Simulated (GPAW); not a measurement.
An input for GPAW 26.7.0 (GeSe (honeycomb monolayer)):

```python
import json
import numpy as np
from gpaw.mpi import world
from gpaw.response.g0w0 import G0W0

gw = G0W0('full.gpw',
    filename='gw',
    kpts=[0, 11],
    bands=(3, 7),
    ecut=24,
    nbands=33,
    truncation='2D',
    integrate_gamma='sphere',
    q0_correction=True,
    frequencies={'type': 'nonlinear', 'domega0': 0.15, 'omega2': 15.0},
    eta=0.1,
    nblocksmax=True)
gw.calculate()
res = {mode: {k: v for k, v in r.items() if k != 'sigma_eskwn'}
       for mode, r in gw.all_results.items()}

if world.rank == 0:
    with open('result.json', 'w') as f:
        json.dump(res, f, default=lambda x: x.tolist())
```

```sh
mpirun -n 4 gpaw python run.py
```

The stored states that it reads are on a 15×15×1 mesh. The cell holds 2 atoms: 1 Ge and 1 Se. Its edges and angles: a = 3.545 Å, b = 3.545 Å, c = 11.400 Å, α = 90.0°, β = 90.0°, γ = 120.0°. Vacuum lies along c.

Estimate wall time and host memory on 4 MPI ranks of Arm Neoverse V1, shared host.

It took 2 min; on shared hardware allow 61 s to 4.1 min. Peak host memory was 1.8 GiB.

The screening grows as filled bands × empty bands × pairs of k points, times the square of the screening basis for the matrix.

[Paths, hosts, dates, memory and timing lines, banners, echoed tables and standing remarks are left out of the program output.]

[Logs are printed without paths, hosts, clocks, repeated set-up lines and the standing remarks that a program may print on its own settings, such as how far it seeks lower states.]

[Runs of the session that timed out or met a known fault of the program may be left out.]

[Hosts, paths, dates, database ids (printed as entryN), source tags and the programs' standing remarks are cut or masked in the printed files.]
